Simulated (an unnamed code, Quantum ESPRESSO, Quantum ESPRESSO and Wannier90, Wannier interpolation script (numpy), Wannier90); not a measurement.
## Berry curvature and Hall response of free-standing triangular Os monolayer, spacing 2.904 A

Aim: the intrinsic anomalous Hall and Nernst conductivities of free-standing triangular Os monolayer, spacing 2.904 A, and how far they are converged.

Method: PBE, plane waves, spinors with spin–orbit coupling; Wannier interpolation, in Quantum ESPRESSO and Wannier90.

### 1. The starting structure

The cell holds 1 atom: 1 Os. Cell: a = 2.904 Å, b = 2.904 Å, c = 14.000 Å, α = 90.0°, β = 90.0°, γ = 120.0°. model lattice. Vacuum lies along c.

 

### 2. The state with spin–orbit coupling

Without spin–orbit coupling the anomalous Hall conductivity of a collinear magnet vanishes, so the run uses two-component states. It also sets the energy scale for the windows of the Wannier step. With the coupling on, the direction of the moments lowers the symmetry and decides which components may be finite.

Starting order: parallel moments, majority spin along (0.00, 0.00, 1.00).

The input, scf.in:

```
&control
  calculation = 'scf', prefix = 'w', outdir = './tmp', pseudo_dir = './pseudo'
/
&system
  ibrav = 0, nat = 1, ntyp = 1
  ecutwfc = 63
  occupations = 'smearing', smearing = 'fd', degauss = 0.003675
  nbnd = 29
  noncolin = .true., lspinorb = .true.
  starting_magnetization(1) = 0.094, angle1(1) = 0.0000, angle2(1) = 0.0000
/
&electrons
  conv_thr = 1e-09, mixing_beta = 0.1, mixing_mode = 'plain', electron_maxstep = 100
/
CELL_PARAMETERS angstrom
 2.90400000 0.00000000 0.00000000
 -1.45200000 2.51493800 0.00000000
 0.00000000 0.00000000 14.00000000
ATOMIC_SPECIES
 Os 1.0 Os.upf
ATOMIC_POSITIONS crystal
 Os 0.00000000 0.00000000 0.50000000
K_POINTS automatic
 10 10 1 0 0 0
```

The run is started by

```sh
> OMP_NUM_THREADS=1 mpirun -n 2 pw.x -nk 2 -in scf.in > scf.out
```

The program printed:

```text
[excerpt: banner, timings and solver notes left out]
Program PWSCF v.7.5 starts
     bravais-lattice index     =            0
     lattice parameter (alat)  =       5.4878  a.u.
     unit-cell volume          =     689.9991 (a.u.)^3
     number of atoms/cell      =            1
     number of atomic types    =            1
     number of electrons       =        16.00
     number of Kohn-Sham states=           29
     kinetic-energy cutoff     =      63.0000  Ry
     charge density cutoff     =     252.0000  Ry
     scf convergence threshold =      1.0E-09
     mixing beta               =       0.1000
     number of iterations used =            8  plain     mixing
     Exchange-correlation= PBE
                           (   1   4   3   4   0   0   0)
     Noncollinear calculation with spin-orbit
     celldm(1)=   5.487765  celldm(2)=   0.000000  celldm(3)=   0.000000
     celldm(4)=   0.000000  celldm(5)=   0.000000  celldm(6)=   0.000000
     crystal axes: (cart. coord. in units of alat)
               a(1) = (   1.000000   0.000000   0.000000 )
               a(2) = (  -0.500000   0.866025   0.000000 )
               a(3) = (   0.000000   0.000000   4.820937 )
     reciprocal axes: (cart. coord. in units 2 pi/alat)
               b(1) = (  1.000000  0.577350 -0.000000 )
               b(2) = (  0.000000  1.154700  0.000000 )
               b(3) = (  0.000000 -0.000000  0.207429 )
     PseudoPot. # 1 for Os read from file:
     ./pseudo/Os.upf
     Pseudo is Norm-conserving + core correction, Zval = 16.0
     Generated using ONCVPSP code by D. R. Hamann
     atomic species   valence    mass     pseudopotential
     Os               16.00     1.00000     Os( 1.00)
     24 Sym. Ops., with inversion, found
   Cartesian axes
     site n.     atom                  positions (alat units)
         1        Os     tau(   1) = (   0.0000000   0.0000000   2.4104683  )
     number of k points=    14  Fermi-Dirac smearing, width (Ry)=  0.0037
                       cart. coord. in units 2pi/alat
        k(    1) = (   0.0000000   0.0000000   0.0000000), wk =   0.0100000
        k(    2) = (   0.0000000   0.1154700   0.0000000), wk =   0.0600000
        k(    3) = (   0.0000000   0.2309401   0.0000000), wk =   0.0600000
        k(    4) = (   0.0000000   0.3464101   0.0000000), wk =   0.0600000
        k(    5) = (   0.0000000   0.4618802   0.0000000), wk =   0.0600000
        k(    6) = (   0.0000000  -0.5773502   0.0000000), wk =   0.0300000
        k(    7) = (   0.1000000   0.1732051   0.0000000), wk =   0.0600000
        k(    8) = (   0.1000000   0.2886751   0.0000000), wk =   0.1200000
[... cut ...]
          k = 0.2000 0.3464 0.0000 (  5819 PWs)   bands (ev):
   -87.0318 -86.5256 -55.1842 -55.1173 -43.2004 -43.1817 -42.6939 -42.5813
    -4.1435  -3.9113  -3.8648  -3.6111  -3.3881  -2.7715  -2.2425  -1.7254
    -0.6943  -0.6654   0.7461   1.1404   4.2118   4.7827   6.6231   6.7241
     7.9457   8.0684   8.1926   8.3097   9.4037
          k = 0.2000 0.4619 0.0000 (  5858 PWs)   bands (ev):
   -87.0269 -86.5206 -55.2009 -55.1323 -43.2607 -43.1956 -42.7547 -42.5923
    -4.2883  -4.0081  -3.6207  -2.9282  -2.6249  -2.4434  -2.0188  -1.9708
    -1.0620  -0.4400   2.4747   2.8726   5.6813   6.1972   6.7216   7.0102
     8.2308   8.3269   9.4460   9.5645   9.7816
          k = 0.2000 0.5774 0.0000 (  5855 PWs)   bands (ev):
   -87.0250 -86.5187 -55.2073 -55.1380 -43.2834 -43.2006 -42.7781 -42.5965
    -4.4119  -4.1301  -3.6724  -2.9436  -2.2734  -2.0268  -1.8358  -1.5225
    -1.1891  -0.3303   4.0895   4.4206   4.4731   4.9205   6.7159   7.4556
     9.2865   9.5400   9.6234   9.7726  10.1784
          k = 0.3000 0.5196 0.0000 (  5825 PWs)   bands (ev):
   -87.0242 -86.5179 -55.2095 -55.1400 -43.2888 -43.1954 -42.7947 -42.6021
    -3.5973  -3.4823  -3.2727  -2.8317  -2.7099  -2.6833  -2.3522  -1.9019
    -1.6142  -0.3147   3.9998   4.4394   5.6579   5.9693   7.1886   7.5934
     8.1625   8.2007  10.1435  10.2113  10.3806
     the Fermi energy is    -1.1351 ev
!    total energy              =    -202.50117149 Ry
     estimated scf accuracy    <          3.1E-10 Ry
     smearing contrib. (-TS)   =      -0.00063333 Ry
     internal energy E=F+TS    =    -202.50053816 Ry
     The total energy is F=E-TS. E is the sum of the following terms:
     one-electron contribution =    -466.29553326 Ry
     hartree contribution      =     229.40897914 Ry
     xc contribution           =     -41.00154646 Ry
     ewald contribution        =      75.38756243 Ry
     total magnetization       =    -0.00     0.00     1.22 Bohr mag/cell
     absolute magnetization    =     1.28 Bohr mag/cell
     convergence has been achieved in  19 iterations
     XML data file, charge density, pseudopotentials, collected wavefunctions
     Called by init_run:
     Called by electrons:
     Called by c_bands:
     Called by *egterg:
     Called by h_psi:
                                        0.00s GPU  (     519 calls)
     General routines
     Parallel routines
=------------------------------------------------------------------------------=
   JOB DONE.
=------------------------------------------------------------------------------=
=------------------------------------------------------------------------------=
   JOB DONE.
=------------------------------------------------------------------------------=
```

The job ended after 78 s (2 MPI ranks of Arm Neoverse V2, shared host; 2.6 min of CPU time).

Numbers from this step:

```yaml
fermi_energy: -1.135 eV
magnetization: 0, 0, 1.22 μB
absolute_magnetization: 1.28 μB
```

Spin moment in the sphere by atom:

| atom | x (μB) | y (μB) | z (μB) | size |
| --- | --- | --- | --- | --- |
| Os1 | 0.00 | 0.00 | 1.03 | 1.03 |

The run ends ferromagnetic, in the typed pattern.

### 3. States along a path

A path that lies mostly off the mesh serves as the test of the interpolation.

The input, bands.in:

```
&control
  calculation = 'bands', prefix = 'w', outdir = './tmp', pseudo_dir = './pseudo', verbosity = 'low'
/
&system
  ibrav = 0, nat = 1, ntyp = 1
  ecutwfc = 63
  occupations = 'smearing', smearing = 'fd', degauss = 0.003675
  nbnd = 29
  noncolin = .true., lspinorb = .true.
  starting_magnetization(1) = 0.094, angle1(1) = 0.0000, angle2(1) = 0.0000
/
&electrons
  conv_thr = 1e-09, mixing_beta = 0.1, mixing_mode = 'plain', electron_maxstep = 100, diago_full_acc = .true.
/
CELL_PARAMETERS angstrom
 2.90400000 0.00000000 0.00000000
 -1.45200000 2.51493800 0.00000000
 0.00000000 0.00000000 14.00000000
ATOMIC_SPECIES
 Os 1.0 Os.upf
ATOMIC_POSITIONS crystal
 Os 0.00000000 0.00000000 0.50000000
K_POINTS crystal_b
4
 0.00000000 0.00000000 0.00000000 10
 0.49999998 0.00000002 0.00000000 10
 0.33333332 0.33333337 0.00000000 10
 0.00000000 0.00000000 0.00000000 10
```

The run is started by

```sh
> OMP_NUM_THREADS=1 mpirun -n 2 pw.x -nk 2 -in bands.in > bands.out
```

The program printed:

```text
[excerpt: banner, timings and solver notes left out]
[banner, memory and clock lines left out]
     bravais-lattice index     =            0
     lattice parameter (alat)  =       5.4878  a.u.
     unit-cell volume          =     689.9991 (a.u.)^3
     number of atoms/cell      =            1
     number of atomic types    =            1
     number of electrons       =        16.00
     number of Kohn-Sham states=           29
     kinetic-energy cutoff     =      63.0000  Ry
     charge density cutoff     =     252.0000  Ry
     Exchange-correlation= PBE
[...]
-0.9958  -0.5344  -0.3876   0.2845   0.3594   0.9931   3.9849   4.0817
     4.9613   5.0348   5.6414   5.7938   8.3711
          k = 0.0000 0.0000 0.0000 (  5713 PWs)   bands (ev):
   -87.0511 -86.5452 -55.1184 -55.0588 -43.1214 -42.9518 -42.5440 -42.4540
    -7.3897  -7.2060  -3.3674  -3.1604  -2.7840  -2.2920  -2.2494  -1.8673
    -0.7090  -0.3683  -0.1226   0.0161   0.3226   0.5607   3.9096   4.0061
     4.8652   4.9348   5.5690   5.7224   8.2726
     XML data file, pseudopotentials, collected wavefunctions
                                        0.00s GPU  (     843 calls)
                                        0.00s GPU  (     843 calls)
```

It took 63 s on 2 MPI ranks.

### 4. Non-self-consistent run

This interface needs every point of a uniform mesh, without symmetry, and many empty states for the outer window.

The input, nscf.in:

```
&control
  calculation = 'nscf', prefix = 'w', outdir = './tmp', pseudo_dir = './pseudo', verbosity = 'low'
/
&system
  ibrav = 0, nat = 1, ntyp = 1
  ecutwfc = 63
  occupations = 'smearing', smearing = 'fd', degauss = 0.003675
  nbnd = 89
  noncolin = .true., lspinorb = .true.
  starting_magnetization(1) = 0.094, angle1(1) = 0.0000, angle2(1) = 0.0000
  nosym = .true., noinv = .true.
/
&electrons
  conv_thr = 1e-09, mixing_beta = 0.1, mixing_mode = 'plain', electron_maxstep = 100, diago_full_acc = .true.
/
CELL_PARAMETERS angstrom
 2.90400000 0.00000000 0.00000000
 -1.45200000 2.51493800 0.00000000
 0.00000000 0.00000000 14.00000000
ATOMIC_SPECIES
 Os 1.0 Os.upf
ATOMIC_POSITIONS crystal
 Os 0.00000000 0.00000000 0.50000000
K_POINTS crystal
25
 0.0000000000 0.0000000000 0.0000000000 0.04000000
 0.0000000000 0.2000000000 0.0000000000 0.04000000
 0.0000000000 0.4000000000 0.0000000000 0.04000000
 ... (the rest of the uniform mesh)
```

The run is started by

```sh
> OMP_NUM_THREADS=1 mpirun -n 2 pw.x -nk 2 -in nscf.in > nscf.out
```

The program printed:

```text
[excerpt: banner, timings and solver notes left out]
[banner, memory and clock lines left out]
     bravais-lattice index     =            0
     lattice parameter (alat)  =       5.4878  a.u.
     unit-cell volume          =     689.9991 (a.u.)^3
     number of atoms/cell      =            1
     number of atomic types    =            1
     number of electrons       =        16.00
     number of Kohn-Sham states=           89
     kinetic-energy cutoff     =      63.0000  Ry
     charge density cutoff     =     252.0000  Ry
[...]
20.4605  20.5461  20.6800  20.7503  20.8307  20.9376  21.4026  21.6518
    22.2938  22.4769  22.6290  22.8478  23.4456  23.5915  24.8691  25.0582
    25.4478  25.5992  25.6653  25.8573  25.9336  25.9533  26.8309  27.0047
    27.1193  27.2079  28.5587  28.8808  29.0139  29.3390  29.9463  30.1931
    30.6073
     the Fermi energy is    -1.1964 ev
     (compare with:    -1.1351 eV, computed in scf)
     XML data file, pseudopotentials, collected wavefunctions
                                        0.00s GPU  (     687 calls)
                                        0.00s GPU  (     687 calls)
```

The job ended after 3.8 min (2 MPI ranks).

### 5. The interface to Wannier90

Overlaps between neighbouring points give spreads and the position operator; the spin matrices serve the spin current.

The input, pw2wan.in:

```
&inputpp
  outdir = './tmp', prefix = 'w', seedname = 'w'
  write_mmn = .true., write_amn = .true., write_spn = .true., spn_formatted = .true.
/
```

The run is started by

```sh
> OMP_NUM_THREADS=1 mpirun -n 2 pw2wannier90.x -in pw2wan.in > pw2wannier90.out
```

The program printed:

```text
[excerpt: banner, timings and solver notes left out]
[banner, memory and clock lines left out]
     Reading nscf_save data
     ./tmp/w.save/
     IMPORTANT: XC functional enforced from input :
     Exchange-correlation= PBE
                           (   1   4   3   4   0   0   0)
     Any further DFT definition will be discarded
     Please, verify this is what you really want
     Reading collected, re-writing distributed wavefunctions
      Spin CASE ( non-collinear )
  Wannier mode is: standalone
  -----------------
  *** Reading nnkp
  -----------------
[...]
0.000000    0.000000    2.410468  1  1  1    1.000000
[... cut ...]
  *** Compute  A projections
  Number of local k points =       25
  AMN calculated
  ---------------
  *** Compute  M
  ---------------
  Number of local k points =       25
  MMN calculated
  ------------------
  *** Compute  Spin
  ------------------
  Number of local k points =       25
  SPIN calculated
  *** Orbital terms are not computed
  *** SHC terms are not computed
  ----------------
  *** Write bands
  ----------------
  *** Plot info is not printed
  *** Parity info is not printed
  ------------
  *** Stop pp
  ------------
     Internal routines:
     Internal routines:
```

It took 33 s on 2 MPI ranks; 66 s of CPU time.

### 6. Wannier90

The subspace is chosen for smoothness across the zone with the frozen states kept; with no localisation steps the functions are the projections of the trial orbitals on that subspace.

The input, w.win:

```
num_wann = 18
num_bands = 81
exclude_bands = 1-8
dis_win_max = 29.24
dis_froz_max = 1.86
dis_num_iter = 100
dis_conv_tol = 1e-7
dis_mix_ratio = 0.8
num_iter = 0
conv_tol = 1e-6
conv_window = 4
num_print_cycles = 50
guiding_centres = true
spinors = true
spn_formatted = true
write_u_matrices = true
begin projections
f=0.000000,0.000000,0.500000:s;p;d
end projections
begin unit_cell_cart
ang
 2.90400000 0.00000000 0.00000000
 -1.45200000 2.51493800 0.00000000
 0.00000000 0.00000000 14.00000000
end unit_cell_cart
begin atoms_frac
Os 0.00000000 0.00000000 0.50000000
end atoms_frac
mp_grid = 5 5 1
begin kpoints
 0.0000000000 0.0000000000 0.0000000000
 0.0000000000 0.2000000000 0.0000000000
 0.0000000000 0.4000000000 0.0000000000
 ... (the rest of the uniform mesh)
end kpoints
```

The run is started by

```sh
> OMP_NUM_THREADS=1 mpirun -n 2 wannier90.x w > wannier90.out
```

The program printed:

```text
[excerpt: banners, tables of k-points and intermediate centres left out]
                                    SYSTEM
                                    ------
                              Lattice Vectors (Ang)
                    a_1     2.904000   0.000000   0.000000
                    a_2    -1.452000   2.514938   0.000000
                    a_3     0.000000   0.000000  14.000000
                   Unit Cell Volume:     102.24732  (Ang^3)
                        Reciprocal-Space Vectors (Ang^-1)
                    b_1     2.163631   1.249173  -0.000000
                    b_2     0.000000   2.498346   0.000000
                    b_3     0.000000  -0.000000   0.448799
 *----------------------------------------------------------------------------*
 |   Site       Fractional Coordinate          Cartesian Coordinate (Ang)     |
 +----------------------------------------------------------------------------+
 | os   1   0.00000   0.00000   0.50000   |    0.00000   0.00000   7.00000    |
 *----------------------------------------------------------------------------*
                                ------------
                                K-POINT GRID
                                ------------
[... cut ...]
 Final State
  WF centre and spread    1  (  0.000000, -0.000000,  7.000000 )     2.07450451
  WF centre and spread    2  (  0.000000, -0.000000,  7.000000 )     2.11150941
  WF centre and spread    3  ( -0.000000, -0.000000,  7.000000 )     2.38347817
  WF centre and spread    4  (  0.000000,  0.000000,  7.000000 )     2.45956117
  WF centre and spread    5  (  0.000000, -0.000000,  7.000000 )     2.46509467
  WF centre and spread    6  (  0.000000, -0.000000,  7.000000 )     2.48921701
  WF centre and spread    7  (  0.000000,  0.000000,  7.000000 )     2.46511171
  WF centre and spread    8  (  0.000000, -0.000000,  7.000000 )     2.48922973
  WF centre and spread    9  (  0.000000, -0.000000,  7.000000 )     1.03701073
  WF centre and spread   10  (  0.000000, -0.000000,  7.000000 )     1.09791887
  WF centre and spread   11  (  0.000000, -0.000000,  7.000000 )     1.06820804
  WF centre and spread   12  ( -0.000000,  0.000000,  7.000000 )     1.09157651
  WF centre and spread   13  ( -0.000000,  0.000000,  7.000000 )     1.06820816
  WF centre and spread   14  (  0.000000, -0.000000,  7.000000 )     1.09157664
  WF centre and spread   15  (  0.000000, -0.000000,  7.000000 )     0.91238545
  WF centre and spread   16  (  0.000000,  0.000000,  7.000000 )     0.91926889
  WF centre and spread   17  ( -0.000000,  0.000000,  7.000000 )     0.91238549
  WF centre and spread   18  ( -0.000000, -0.000000,  7.000000 )     0.91926893
  Sum of centres and spreads (  0.000000, -0.000000,126.000000 )    29.05551409
         Spreads (Ang^2)       Omega I      =    17.301796501
        ================       Omega D      =     0.000861596
                               Omega OD     =    11.752855996
    Final Spread (Ang^2)       Omega Total  =    29.055514093
 Writing checkpoint file w.chk... done
 *---------------------------------------------------------------------------*
 |                               PLOTTING                                    |
 *---------------------------------------------------------------------------*
 *===========================================================================*
 *===========================================================================*
 All done: wannier90 exiting
```

Wannier90's subspace iteration was stopped at its cap, which is common practice; the check of the interpolation is the first test of the model.

This step gave:

- gauge-invariant spread: 17.30 Å²
- diagonal spread: 8.62e-4 Å²
- off-diagonal spread: 11.75 Å²
- total spread: 29.06 Å²

[end of part 1 of 3]

[Logs and program files are shortened in this print: banners, set-up blocks, solver, clock and traceback lines can be left out without a mark of their own.]

[Logs are printed without paths, hosts, clocks, repeated set-up lines and the standing remarks that a program may print on its own settings, such as how far it seeks lower states.]

[Hosts, paths, dates, database ids (printed as entryN), source tags and the programs' standing remarks are cut or masked in the printed files.]

[Where a cell is said to come from a database of computed structures, the database is the Materials Project.]

[Lattice constants of own cells that a recipe calls measured were typed without a cited source.]
